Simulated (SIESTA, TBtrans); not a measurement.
# Transport through 9 atomic layers of ZnS(001), S-terminated, between Pd(100) leads (relaxed at zero bias, lead layers held), part 2 of 3

A study of how the conductance of 9 atomic layers of ZnS(001), S-terminated, between Pd(100) leads (relaxed at zero bias, lead layers held) changes with the level of theory. The current runs along the third cell vector; the first and last atoms are layers of the leads.

SIESTA 5.4.2 and TBtrans 5.4.2; PBE, numerical atomic orbitals (DZP), PseudoDojo norm-conserving files converted to PSML; other levels are named step by step (the session's first sound run).

So far. Step 2 (Relaxation with the leads held): The path lists 4 of the run's 5 geometries; the energy of the last one is missing from the table. From the first geometry to the last the energy changes by -0.150 eV. Step 3 (Bulk run of the lead): SIESTA lists orbital radii in bohr. The longest on the lead's atoms, 7.50 bohr, is 3.97 Å, so two such orbitals overlap up to 7.94 Å; the nearest atoms of layers two apart are 10.05 Å apart.

In doubt: a PseudoDojo file used here is known to give poor structures and forces, which bears on pressures, cells, forces and phonons.

## 4. Self-consistent junction, 0 V, case PBE, DZP, periodic

This step: PBE, numerical atomic orbitals (DZP), PseudoDojo norm-conserving files converted to PSML; periodic run of the junction (SIESTA 5.4.2).

System of this step: 9 atomic layers of ZnS(001), S-terminated, between Pd(100) leads as built, then relaxed. The cell holds 35 atoms: 26 Pd, 5 S and 4 Zn. Its edges and angles: a = 3.940 Å, b = 3.940 Å, c = 37.463 Å, α = 90.0°, β = 90.0°, γ = 90.0°. Regions: left electrode layer, 8 atoms (8 Pd); scattering region, 19 atoms (10 Pd, 5 S and 4 Zn); right electrode layer, 8 atoms (8 Pd). The structure's axis is c.

The junction runs as a periodic cell, and its Hamiltonian is saved for the transmission.

DEV.fdf

```
SystemLabel DEV
NumberOfAtoms 35
NumberOfSpecies 3
%block ChemicalSpeciesLabel
  1 46 Pd
  2 16 S
  3 30 Zn
%endblock ChemicalSpeciesLabel
LatticeConstant 1.0 Ang
%block LatticeVectors
  3.940000 0.000000 0.000000
  0.000000 3.940000 0.000000
  0.000000 0.000000 37.463326
%endblock LatticeVectors
AtomicCoordinatesFormat Ang
%block AtomicCoordinatesAndAtomicSpecies
  0.000000 0.000000 0.985000 1
  1.970000 1.970000 0.985000 1
  1.970000 0.000000 2.955000 1
  0.000000 1.970000 2.955000 1
  0.000000 0.000000 4.925000 1
  1.970000 1.970000 4.925000 1
  1.970000 0.000000 6.895000 1
  0.000000 1.970000 6.895000 1
  -0.000000 0.000000 8.894876 1
  1.970000 1.970000 8.830023 1
  1.970000 0.000000 10.804771 1
  0.000000 1.970000 10.938043 1
  0.000000 0.000000 12.376642 2
  1.970000 0.000000 13.759597 3
  1.970000 1.970000 15.087457 2
  -0.000000 1.970000 16.419930 3
  0.000000 -0.000000 17.748801 2
  1.970000 -0.000000 19.075925 3
  1.970000 1.970000 20.406960 2
  0.000000 1.970000 21.732241 3
  0.000000 0.000000 23.115479 2
  1.970000 0.000000 24.554750 1
  -0.000000 1.970000 24.689008 1
  0.000000 -0.000000 26.597850 1
  1.970000 1.970000 26.662954 1
  1.970000 0.000000 28.602828 1
  0.000000 1.970000 28.597749 1
  0.000000 0.000000 30.568326 1
  1.970000 1.970000 30.568326 1
  1.970000 0.000000 32.538326 1
  0.000000 1.970000 32.538326 1
  0.000000 0.000000 34.508326 1
  1.970000 1.970000 34.508326 1
  1.970000 0.000000 36.478326 1
  0.000000 1.970000 36.478326 1
%endblock AtomicCoordinatesAndAtomicSpecies
XC.Functional GGA
XC.Authors PBE
PAO.BasisSize DZP
PAO.EnergyShift 0.01 Ry
PAO.SplitNorm 0.15
Mesh.Cutoff 300 Ry
ElectronicTemperature 300 K
Spin non-polarized
MaxSCFIterations 200
SCF.MustConverge true
SCF.DM.Tolerance 0.0001
SCF.H.Tolerance 0.001 eV
SCF.Mixer.Method Pulay
SCF.Mixer.Weight 0.05
SCF.Mixer.History 10
WriteMullikenPop 1
%block kgrid.MonkhorstPack
  8 0 0 0.0
  0 8 0 0.0
  0 0 2 0.0
%endblock kgrid.MonkhorstPack
%block TS.Elecs
  Left
  Right
%endblock TS.Elecs
%block TS.Elec.Left
  HS ELEC.TSHS
  DM-init bulk
  chemical-potential Left
  semi-inf-direction -A3
  electrode-position 1
  bulk true
  Eta 0.0001 eV
  Out-of-core false
  tbt.Out-of-core false
%endblock TS.Elec.Left
%block TS.Elec.Right
  HS ELEC.TSHS
  DM-init bulk
  chemical-potential Right
  semi-inf-direction +A3
  electrode-position end -1
  bulk true
  Eta 0.0001 eV
  Out-of-core false
  tbt.Out-of-core false
%endblock TS.Elec.Right
%block TS.ChemPots
  Left
  Right
%endblock TS.ChemPots
%block TS.ChemPot.Left
  mu V/2
  contour.eq
    begin
      C-Left
      T-Left
    end
%endblock TS.ChemPot.Left
%block TS.Contour.C-Left
  part circle
  from -150.0 eV + V/2 to -10 kT + V/2
  points 40
  method g-legendre
%endblock TS.Contour.C-Left
%block TS.Contour.T-Left
  part tail
  from prev to inf
  points 10
  method g-fermi
%endblock TS.Contour.T-Left
%block TS.ChemPot.Right
  mu -V/2
  contour.eq
    begin
      C-Right
      T-Right
    end
%endblock TS.ChemPot.Right
%block TS.Contour.C-Right
  part circle
  from -150.0 eV - V/2 to -10 kT - V/2
  points 40
  method g-legendre
%endblock TS.Contour.C-Right
%block TS.Contour.T-Right
  part tail
  from prev to inf
  points 10
  method g-fermi
%endblock TS.Contour.T-Right
TS.Elecs.Neglect.Principal true
TS.Contours.Eq.Pole 2.5 eV
%block TS.Contours.nEq
  neq
%endblock TS.Contours.nEq
%block TS.Contour.nEq.neq
  part line
  from -|V|/2 - 5 kT to |V|/2 + 5 kT
  delta 0.02 eV
  method mid-rule
%endblock TS.Contour.nEq.neq
Diag.ParallelOverK true
SaveElectrostaticPotential true
DM.UseSaveDM true
SolutionMethod diagon
TS.HS.Save true
```

On the command line:

```sh
$ OMP_NUM_THREADS=1 mpirun -n 4 siesta DEV.fdf > periodic.scf0.out
```

The log of the run:

```text
[set-up: chosen lines alone; mixer, timer, moment and ruler lines and repeats of a warning are left out throughout]
                           *  WELCOME TO SIESTA  *
reinit: Reading from file DEV.fdf
reinit: System Label: DEV
Semicore shell(s) with  8 electrons included in the valence for Pd
Semicore shell(s) with  8 electrons included in the valence for Zn
# WARNING: This information might be incomplete!
siesta: System type = bulk
initatomlists: Number of atoms, orbitals, and projectors:     35   635   630
redata: Spin configuration                          = none
redata: Mesh Cutoff                                 =   300.0000 Ry
redata: Max. number of SCF Iter                     =      200
Total number of electrons:   578.000000
siesta: k-grid: Number of k-points = 77
Attempting to read DM from file... Failed...
InitMesh: MESH = 48 x 48 x 400 = 921600
InitMesh: Mesh cutoff (required, used) =   300.000   315.072 Ry
[...]
iscf     Eharris(eV)        E_KS(eV)     FreeEng(eV)     dDmax    Ef(eV) dHmax(eV)
   scf:    1   -48902.626562   -96408.719486   -96408.804274  1.770229 -1.443015**********
   scf:    2  2363983.795642   627408.522707   627408.510538160.939353  3.514321**********
   scf:    3  -252609.048182   -98718.322939   -98718.400322160.229953 -1.441525**********
   scf:    4   -97978.753959  -106731.612473  -106731.676830  1.894084 -2.259058892.294144
   scf:    5  -122401.135744  -119687.621285  -119687.723068  5.863383 -3.233264138.141018
   scf:    6  -114625.645607  -118448.169109  -118448.229206  0.510209 -3.412221284.214751
   scf:    7  -117499.998407  -119151.979853  -119152.058503  0.432944 -3.660383202.090072
   scf:    8  -120261.848270  -119959.929328  -119960.052019  0.304633 -3.692957 67.743811
   scf:    9  -117444.215683  -119367.417555  -119367.519876  0.381668 -3.509023203.037112
   scf:   10  -118011.060016  -119717.883157  -119717.987747  0.389369 -3.892602135.450230
   scf:   11  -119912.911924  -119823.823538  -119823.937994  0.042794 -3.984300114.472986
   scf:   12  -119718.942923  -120030.083004  -120030.210268  0.172944 -4.220940 51.876152
   scf:   13  -120058.235664  -120072.928497  -120073.057029  0.060075 -4.315312 20.698065
   scf:   14  -120079.885492  -120079.948316  -120080.077883  0.031284 -4.418975  7.552870
   scf:   15  -120033.738861  -120067.113400  -120067.250176  0.042523 -4.391718 25.962804
   scf:   16  -120061.765444  -120076.569645  -120076.709296  0.045410 -4.341380 18.109525
   scf:   17  -120046.371176  -120073.825440  -120073.962843  0.073066 -4.370162 21.359980
   scf:   18  -120082.542840  -120081.887331  -120082.025840  0.025537 -4.391541  1.019329
   scf:   19  -120081.919048  -120081.907569  -120082.046308  0.004481 -4.399188  0.509841
   scf:   20  -120081.906045  -120081.915343  -120082.054757  0.010532 -4.406025  0.557470
   scf:   21  -120081.923490  -120081.922200  -120082.061746  0.001957 -4.406676  0.092794
   scf:   22  -120081.922771  -120081.922601  -120082.062217  0.000896 -4.408158  0.071692
   scf:   23  -120081.922875  -120081.922788  -120082.062538  0.001190 -4.409910  0.085918
   scf:   24  -120081.923227  -120081.923109  -120082.063144  0.002163 -4.413738  0.046607
   scf:   25  -120081.923000  -120081.923153  -120082.063574  0.003023 -4.418081  0.078784
   scf:   26  -120081.922893  -120081.923038  -120082.063608  0.001167 -4.420096  0.091394
   scf:   27  -120081.922927  -120081.923016  -120082.063771  0.001244 -4.422970  0.063130
   scf:   28  -120081.922911  -120081.922996  -120082.063837  0.000557 -4.424915  0.022504
   scf:   29  -120081.922971  -120081.922994  -120082.063862  0.000320 -4.425145  0.023683
   scf:   30  -120081.922923  -120081.922966  -120082.063889  0.000491 -4.426183  0.008097
   scf:   31  -120081.922970  -120081.922969  -120082.063893  0.000091 -4.426374  0.009082
   scf:   32  -120081.922947  -120081.922959  -120082.063897  0.000165 -4.426698  0.003492
   scf:   33  -120081.922951  -120081.922955  -120082.063899  0.000111 -4.426926  0.002637
   scf:   34  -120081.922954  -120081.922955  -120082.063899  0.000068 -4.427050  0.003707
   scf:   35  -120081.922946  -120081.922951  -120082.063900  0.000091 -4.427252  0.003325
   scf:   36  -120081.922946  -120081.922948  -120082.063901  0.000035 -4.427365  0.001903
   scf:   37  -120081.922946  -120081.922947  -120082.063901  0.000032 -4.427449  0.001242
   scf:   38  -120081.922947  -120081.922947  -120082.063901  0.000009 -4.427474  0.001480
   scf:   39  -120081.922951  -120081.922949  -120082.063901  0.000015 -4.427476  0.000953
SCF Convergence by DM+H criterion
max |DM_out - DM_in|         :     0.0000150460
max |H_out - H_in|      (eV) :     0.0009534166
SCF cycle converged after 39 iterations
[...]
siesta: E_KS(eV) =          -120081.9229
[...]
Max    0.183909    constrained
[...]
siesta: Final energy (eV):
siesta:  Band Struct. =  -18859.607696
siesta:       Kinetic =   42730.422664
siesta:       Hartree =  121283.680993
siesta:         Edftu =       0.000000
siesta:       Eso     =       0.000000
siesta:    Ext. field =       0.000000
siesta:         Exch. =  -16825.601599
siesta:         Corr. =   -1014.790364
siesta:     Bulk bias =       0.000000
siesta:   Exch.-corr. =  -17840.391963
siesta:  Ion-electron = -288613.111886
siesta:       Ion-ion =   22357.477242
siesta:       Ekinion =       0.000000
siesta: D3 dispersion =       0.000000
siesta:         Total = -120081.922949
siesta:         Fermi =      -4.427476
[...]
WARNING: BASIS_ENTHALPY and BASIS_HARRIS_ENTHALPY files are deprecated. They will be removed in future releases.
[...]
Job completed
Job completed
```

Run time: 12 min. Hardware: 4 MPI ranks of Arm Neoverse V2, shared host; peak memory 1.5 GiB.

This step gave:

```
free energy  : -120082.0639 eV
Fermi energy : -4.427 eV
orbitals     : 635
lead step    : 0.001964 eV
```

This run is periodic; the leads' self-energies come in only at the next step. Counted from each run's Fermi level, the end layer's on-site energies lie 0.0020 eV from those of the bulk electrode, a small step on average.

## 5. Transmission at zero bias, case PBE, DZP, periodic

This step: PBE, numerical atomic orbitals (DZP), PseudoDojo norm-conserving files converted to PSML; Hamiltonian of the periodic cell between leads' self-energies (TBtrans 5.4.2).

T(E) comes from the Green function of the saved Hamiltonian with both leads attached, energy by energy.

TBT.fdf

```
TS.Voltage 0 eV
TBT.HS DEV.TSHS
%block TBT.k
  14 0 0 0.0
  0 14 0 0.0
  0 0 1 0.0
%endblock TBT.k
%block TBT.Contour.line
  from -1.02 eV to 1.02 eV
  delta 0.04 eV
  method mid-rule
%endblock TBT.Contour.line
TBT.T.Bulk true
TBT.DOS.Gf true
TBT.T.Eig 0
TBT.Elecs.Eta 0.0001 eV
%include DEV.fdf
```

On the command line:

```sh
$ OMP_NUM_THREADS=1 mpirun -n 4 tbtrans TBT.fdf > periodic.tbt0.out
```

The log of the run:

```text
[set-up: chosen lines alone; mixer, timer, moment and ruler lines and repeats of a warning are left out throughout]
                           *  WELCOME TO TBtrans  *
reinit: Reading from file TBT.fdf
reinit: System Label: DEV
tbt: Number of transport k-points = 100
tbt: Electronic temperature (reference)             =  300.0000 K
tbt: No applied bias
tbt:           >> Electrodes <<
tbt: >> Left
tbt:   Chemical shift                               =    0.000000 eV
tbt:   Electronic temperature                       =  300.000000 K
tbt:   Electrode self-energy imaginary Eta          =  0.1000E-03 eV
tbt: >> Right
tbt:   Chemical shift                               =    0.000000 eV
tbt:   Electronic temperature                       =  300.000000 K
tbt:   Electrode self-energy imaginary Eta          =  0.1000E-03 eV
ts:              >> TBtrans contour <<
 Left principal cell is perfect!
 Right principal cell is perfect!
Region (19): [A]-device
  [ 9 -- 27 ]
  [ 1 -- 8 ]
  [ 9 -- 14 ]
  [ 28 -- 35 ]
  [ 21 -- 27 ]
Region (4): [TRI] device region
tbt: [memory] sum of electrode and sparse: 13.396 MB
tbt: Estimated file size of DEV.TBT.nc: 12.422 MB
[...]
Currents (ensure entire Fermi function window):
Left -> Right, V [V] / I [A]:  0.00000     V /  0.00000     A
Left -> Right, V [V] / P [W]:  0.00000     V /  0.00000     W
```

Run time: 6.7 min. Hardware: 4 MPI ranks; peak memory 0.23 GiB.

This step gave:

```yaml
transmission_at_the_fermi_level: 0.01514
open_channels_of_the_lead: 3.163
conductance: 0.01414 G₀
conductance_per_area: 7.06e12 S/m²
```

One spin. The transmission by energy, zero at the Fermi level:

```csv
energy (eV),transmission
-1.000,0.00454
-0.920,0.00420
-0.800,0.00383
-0.720,0.00395
-0.600,0.00392
-0.520,0.00404
-0.440,0.00412
-0.320,0.00514
-0.240,0.00661
-0.160,0.00808
-0.040,0.0137
0.000,0.0151
0.040,0.0165
0.160,0.0120
0.240,0.00843
0.280,0.0124
0.320,0.00958
0.440,0.00557
0.520,0.00482
0.600,0.00497
0.720,0.00596
0.800,0.00710
0.920,0.00984
1.000,0.0126
```

At the mean Fermi level; k in fractions of b1, b2. Transmission by k, the first 40 of 100 rows:

```csv
k1,k2,weight,t
-0.4286,0,0.0102,0.001374
-0.3571,0,0.0102,0.00133
-0.2857,0,0.0102,0.003041
-0.2143,0,0.0102,0.00804
-0.1429,0,0.0102,0.09067
-0.07143,0,0.0102,0.1356
0,0,0.005102,0.1099
0.5,0,0.005102,0.001323
-0.4286,0.07143,0.0102,0.002036
-0.3571,0.07143,0.0102,1.82e-4
-0.2857,0.07143,0.0102,0.006728
-0.2143,0.07143,0.0102,0.009948
-0.1429,0.07143,0.0102,0.1555
-0.07143,0.07143,0.0102,0.1045
0,0.07143,0.0102,0.131
0.07143,0.07143,0.0102,0.1045
0.1429,0.07143,0.0102,0.1555
0.2143,0.07143,0.0102,0.009948
0.2857,0.07143,0.0102,0.006728
0.3571,0.07143,0.0102,1.82e-4
0.4286,0.07143,0.0102,0.002036
0.5,0.07143,0.0102,0.001662
-0.4286,0.1429,0.0102,4.63e-4
-0.3571,0.1429,0.0102,7.82e-4
-0.2857,0.1429,0.0102,0.005233
-0.2143,0.1429,0.0102,0.00114
-0.1429,0.1429,0.0102,0.0225
-0.07143,0.1429,0.0102,0.1083
0,0.1429,0.0102,0.08465
0.07143,0.1429,0.0102,0.1083
0.1429,0.1429,0.0102,0.0225
0.2143,0.1429,0.0102,0.00114
0.2857,0.1429,0.0102,0.005233
0.3571,0.1429,0.0102,7.82e-4
0.4286,0.1429,0.0102,4.63e-4
0.5,0.1429,0.0102,2.54e-4
-0.4286,0.2143,0.0102,5.63e-4
-0.3571,0.2143,0.0102,1.06e-4
-0.2857,0.2143,0.0102,9.23e-4
-0.2143,0.2143,0.0102,0.002975
```

Mulliken DOS an atom, one spin over height of the atomic layer and energy from the Fermi level.

log10 of the mean of each cell in states/eV; the least values stand at a floor. Values, 12 rows by 14 columns:
```
 0.7 -4.5 -1.3 -1.6 -1.9 -2.1 -2.3 -2.1 -1.9 -1.6 -1.3 -1.0 -0.9 -0.9
 0.8 -4.5 -1.3 -1.6 -1.9 -2.2 -2.4 -2.2 -1.9 -1.6 -1.3 -1.0 -0.9 -1.0
 1.1 -4.5 -1.1 -1.7 -1.9 -2.3 -2.4 -2.3 -1.9 -1.6 -1.1 -0.9 -0.9 -0.9
 0.4 -0.8 -0.6 -1.5 -1.7 -2.2 -2.2 -2.2 -1.5 -1.4 -0.3 -0.4 -0.6 -0.8
 1.0 -1.2 -0.6 -1.4 -1.6 -2.0 -2.1 -2.0 -1.6 -1.4 -0.6 -0.5 -0.5 -0.5
 0.5 -0.4 -0.5 -1.2 -1.5 -2.0 -2.0 -2.0 -1.5 -1.2 -0.5 -0.2 -0.1  0.0
 0.8 -0.2 -0.5 -1.1 -1.4 -2.0 -1.9 -2.0 -1.4 -1.1 -0.5  0.0  0.1  0.2
 0.8 -0.2 -0.6 -1.2 -1.4 -2.1 -2.0 -2.1 -1.4 -1.2 -0.6  0.0  0.1  0.2
 0.9 -0.4 -0.7 -1.3 -1.6 -2.3 -2.1 -2.3 -1.6 -1.3 -0.7 -0.1  0.0  0.0
 1.1 -0.5 -0.8 -1.4 -1.7 -2.3 -2.2 -2.3 -1.7 -1.4 -0.8 -0.1  0.0 -0.1
 0.7 -0.3 -0.8 -1.5 -1.7 -2.4 -2.2 -2.4 -1.7 -1.5 -0.8 -0.1  0.0 -0.1
 0.7 -0.2 -0.8 -1.5 -1.7 -2.4 -2.1 -2.4 -1.7 -1.5 -0.8 -0.1  0.0 -0.1
```
Columns: height of the atomic layer (Å) from 8.86 to 28.6 (not evenly spaced); rows upwards: energy from the Fermi level (eV) from -1 to 1.

One spin. Open channels of the lead against energy, zero at the Fermi level:

```csv
energy (eV),open channels of the lead
-1.000,4.45
-0.920,4.53
-0.880,4.36
-0.800,4.30
-0.720,4.36
-0.640,4.51
-0.600,4.65
-0.520,4.45
-0.440,4.55
-0.360,4.65
-0.320,4.73
-0.240,4.61
-0.160,4.95
-0.120,4.61
-0.040,3.65
0.000,3.16
0.040,2.69
0.120,1.98
0.160,1.98
0.240,1.47
0.320,1.19
0.360,1.19
0.440,1.31
0.520,1.31
0.600,1.29
0.640,1.33
0.720,1.33
0.800,1.33
0.880,1.45
0.920,1.45
1.000,1.45
```

One spin; device region. Table of density of states, device by energy, zero at the Fermi level; read off at these points:

```csv
energy (eV),"density of states, device (states/eV)"
-1.000,18.4
-0.960,16.4
-0.880,13.9
-0.840,14.7
-0.800,16.0
-0.720,21.3
-0.680,19.3
-0.640,18.1
-0.560,70.1
-0.520,23.3
-0.440,21.2
-0.400,22.4
-0.360,19.3
-0.280,19.8
-0.240,21.9
-0.200,25.1
-0.120,22.5
-0.080,21.0
-0.040,26.0
0.000,16.8
0.040,17.0
0.080,11.9
0.120,9.32
0.200,12.0
0.240,51.0
0.280,17.5
0.360,6.54
0.400,7.28
0.440,8.37
0.520,9.32
0.560,46.2
0.640,11.4
0.680,23.0
0.720,9.65
0.800,14.4
0.840,21.3
0.880,10.9
0.960,8.66
1.000,9.03
```

The conductance is 0.0141 G0. The layers next to the electrodes carry up to 36 times the density of states of their neighbours, as a mean over the energy window, which a clean join to the bulk electrodes would not give, so these densities of states aren't the junction's own. In two junctions of this kind that were run again with their own Hamiltonian in the electrode layers, the excess vanished and the conductance moved by 4 and 5 % (one of them with a smaller broadening too); single k-points can move more. By hand: With G0 = 2e²/h = 77.48 µS, G = 0.0141 × 77.48 µS = 1.10 µS, a resistance of 913 kΩ a cell. Per area that is a resistance of 0.142 Ω µm². The largest transmission lies at k = (-0.14, 0.07), 0.16.

[end of part 2 of 3]

[Logs are printed without paths, hosts, clocks, repeated set-up lines and the standing remarks that a program may print on its own settings, such as how far it seeks lower states.]

[Hosts, paths, dates, database ids (printed as entryN), source tags and the programs' standing remarks are cut or masked in the printed files.]

[The hand estimate by Mott's formula is printed only where it lies within 25 % of the full integral.]
